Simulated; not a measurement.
# Amorphous B2O3: valence band and core levels, part 8 of 8

How wide do site differences make the core lines of amorphous B2O3?

DFT, PBE, plane-wave PAW, scalar-relativistic; PAW set soft_1.

So far. Step 12 (Z+1 stand-in on atom 18): The run ends at a pressure of 2.08 GPa, with forces up to 5.4 eV/Å.

## (13) Z+1 stand-in on atom 19

System of this step: B16O23F. The cell holds 40 atoms: 16 B, 23 O and 1 F. Cell: a = 7.937 Å, b = 7.937 Å, c = 7.937 Å, α = 90.0°, β = 90.0°, γ = 90.0°.

The same swap on atom 19.

The input, input.yaml:

```yaml
crystal:
  lattice:
    - [7.936535026, 0.0, 0.0]
    - [0.0, 7.936535026, 0.0]
    - [0.0, 0.0, 7.936535026]
  atoms:
    - { symbol: B, position: [0.4852802465, 0.752944723, 0.4467551711] }
    - { symbol: B, position: [0.3247322346, 1.2337694407, 0.2715296935] }
    - { symbol: B, position: [0.5103047527, 0.4345840739, 0.4487469064] }
    - { symbol: B, position: [0.2239648585, 0.1701363554, 0.7673314513] }
    - { symbol: B, position: [0.580654036, 0.2135242842, 0.0937023673] }
    - { symbol: B, position: [0.0019077728, 0.2327743118, 0.3417190158] }
    - { symbol: B, position: [0.6284536308, 0.7145956171, 0.1860664535] }
    - { symbol: B, position: [0.7778717836, 0.4688565288, 0.0784662191] }
    - { symbol: B, position: [0.9648151086, 0.4096999431, 0.8356578881] }
    - { symbol: B, position: [0.8251384448, 0.3769645046, 0.5579097873] }
    - { symbol: B, position: [0.1906780535, 0.6432101019, 0.8448942971] }
    - { symbol: B, position: [0.8420596183, 1.0617307229, 1.1321907911] }
    - { symbol: B, position: [0.4917236972, 0.6864438405, 0.9096829052] }
    - { symbol: B, position: [0.4712479461, 0.9946037188, 0.6398208432] }
    - { symbol: B, position: [-0.0064075388, 0.8741794645, 0.9253331788] }
    - { symbol: B, position: [0.7174310646, 0.8725451442, 0.7668206437] }
    - { symbol: O, position: [0.8865766621, 0.8785371652, 0.7901509895] }
    - { symbol: O, position: [0.4332009784, 0.5902600526, 0.4630084352] }
    - { symbol: F, position: [0.6259442168, 0.7320612821, 0.810537029] }
    - { symbol: O, position: [0.6879998625, 1.0816390486, 0.0532307258] }
    - { symbol: O, position: [0.4009914413, 0.8780218702, 0.5382086894] }
    - { symbol: O, position: [0.3679640728, 1.1157700744, 0.717963686] }
    - { symbol: O, position: [0.4153119747, 1.1783726076, 0.1332401599] }
    - { symbol: O, position: [-0.0380128186, 0.9529442695, 1.0755216344] }
    - { symbol: O, position: [-0.0254168027, 1.342504252, 0.4716728552] }
    - { symbol: O, position: [0.076198158, 0.5349975648, -0.2182558129] }
    - { symbol: O, position: [0.1492257972, 0.7995562196, -0.0902240827] }
    - { symbol: O, position: [0.9218567013, 0.4085165703, 1.0099712818] }
    - { symbol: O, position: [0.6120552881, 0.7970871649, 0.3387317899] }
    - { symbol: O, position: [0.6375029351, 1.0020951901, 0.6827022357] }
    - { symbol: O, position: [0.8252485241, 0.3813634534, 0.728499259] }
    - { symbol: O, position: [0.8634912689, 1.1479029898, 0.2805723882] }
    - { symbol: O, position: [-0.226161588, 0.629168611, 0.1471621085] }
    - { symbol: O, position: [0.677870695, 0.4107374472, 0.4733934036] }
    - { symbol: O, position: [0.4931595886, 0.7218395259, 1.0792489647] }
    - { symbol: O, position: [0.1561782519, 0.2029346516, 0.2705558491] }
    - { symbol: O, position: [0.4062699098, 0.3019009827, 0.4083995178] }
    - { symbol: O, position: [0.3594766005, 0.6026233202, -0.161120835] }
    - { symbol: O, position: [0.6276266744, 0.3796548644, 0.092217253] }
    - { symbol: O, position: [0.0882688853, 1.2240060361, 0.8218095741] }
kpoints:
  mp_grid: { grid: [2, 2, 2] }
scf:
  occupations: { method: fermi_dirac, width: 0.03 }
  n_extra_bands: 30
hamiltonian:
  xc: pbe
  pseudopotentials: { kind: paw, paw: { folder: soft_1 } }
output:
  forces: true
  stress: true
```

Run with:

```sh
$ dft run input.yaml --threads 8 --pin off --max-ram 23552MiB --backend cpu --events-out ev --progress --plain --runs-dir out
```

Numbers of over 12 decimals in the logs are rounded to 6 here.

The program printed:

```text
[...]
Crystal: 40 atoms, lattice volume = 499.911 Å³
Basis set: ecut = 420 eV, 9771 PW (Γ), exchange–correlation on 108×108×108 points (8 copies of the dense FFT grid, shifted against one another)
Bands: 127, of which v1, the nominal top of the filled ones, is band 97 counted from 1 (96 counted from 0)
Symmetry: 1 space group operations
[...]
k-points: 8
[...]
atom  37  O      0.06508054     0.06313965     0.00230424
  atom  38  O      0.91780128    -0.07729928    -0.54748060
  atom  39  O      0.07295935     0.04703623    -0.01674803
  atom  40  O     -0.60384458     0.15628158     0.29854198
  max |Σ_I F_I| component: 1.45e-4 eV/Å
--- Stress (GPa, compression-positive) ---
        2.353537       1.420091       0.138645
        1.420091       1.551882      -0.092334
        0.138632      -0.092342       2.672106
  P = ⅓ Tr σ = 2.1925 GPa (21.925 kbar)
[key lines of the parts left out:]
SCF converged after 25 iterations
Free energy (F): -16380.788848 eV
Fermi energy:    5.797967 eV
```

Wall time 11 s (8 threads of Arm Neoverse V2, shared host); peak memory 2.4 GiB.

Numbers from this step:

```yaml
free_energy: -16380.7888 eV
energy_at_zero_smearing: -16380.7719 eV
smearing_term_ts: 0.03394 eV
fermi_energy: 5.798 eV
pressure: 2.193 GPa
```

The run ends at a pressure of 2.19 GPa, with forces up to 5.6 eV/Å.

## (14) Shifts from the Z+1 runs

An atom with a screened core hole acts like the next element, so the difference of two such total energies is the shift between the two sites; positive is more bound. Shifts count from the last listed atom of each element.

| atom | region | replaced by | shell meant | free energy (eV) | shift (eV) |
| --- | --- | --- | --- | --- | --- |
| B1 | - | C | 1s | -16233.823 | -0.34 |
| B2 | - | C | 1s | -16233.658 | -0.17 |
| B3 | - | C | 1s | -16233.487 | +0.00 |
| O17 | - | F | 1s | -16380.759 | +0.03 |
| O18 | - | F | 1s | -16380.816 | -0.03 |
| O19 | - | F | 1s | -16380.789 | +0.00 |

The stand-in's nearest image is 7.9 Å away. The method gives no absolute levels and the same shift for every shell of an atom.

## (15) Summary of results

```json
{
  "strongest listed peak within 13 eV of the zero, at 1486.7 eV": "1.2 eV binding, mostly O 2p",
  "strongest listed peak within 13 eV of the zero, at 21.2 eV": "1.1 eV binding, mostly O 2p",
  "spread of the B level over the listed sites": "0.34 eV",
  "spread of the O level over the listed sites": "0.06 eV"
}
```

Over the listed sites the core levels spread as follows: B 0.34 eV and O 0.06 eV. Among the sites run, the most bound B 1s level is that of B3, bonded to 3 O; the least bound, 0.34 eV shallower, that of B1, bonded to 3 O. With the next element in place the extra electron enters the lowest empty band of the cell, and its attraction to the stand-in enters the order. At 21.2 eV the valence spectrum has its highest listed peaks within 10.8 eV at 1.1 eV (O 2p), 3.7 eV (O 2p), 6.1 eV (O 2p) and 8.6 eV (O 2p). At 1486.7 eV the valence spectrum has its highest listed peaks within 13 eV at 1.2 eV (O 2p), 1.9 eV (O 2p), 2.7 eV (O 2p), 6.1 eV (O 2p) and 8.7 eV (mixed, O 2p leading), and the deeper O 2s line at 18.2 eV is higher still. The shell named is the one with most of the intensity, cross sections included, not always the one with most states there. In the main run, from 1486.7 eV towards hard X-rays the O 2s share grows by 10 points, as its cross section falls more slowly with photon energy than those of the shells it gains on. The spectra rest on a 2×2×2 mesh, so closely spaced maxima can be ripples of the mesh. The dynamics last under a picosecond in a cell of a few dozen atoms, so the model holds more coordination defects than a real glass, and only a few sites got holes.

[Logs are printed without paths, hosts, clocks, repeated set-up lines and the standing remarks that a program may print on its own settings, such as how far it seeks lower states.]

[Hosts, paths, dates, database ids (printed as entryN), source tags and the programs' standing remarks are cut or masked in the printed files.]

[Maps of the electrostatic potential energy from the program leave out the sawtooth potential of an applied field or a dipole correction, so their vacuum need not be flat; work functions include it.]
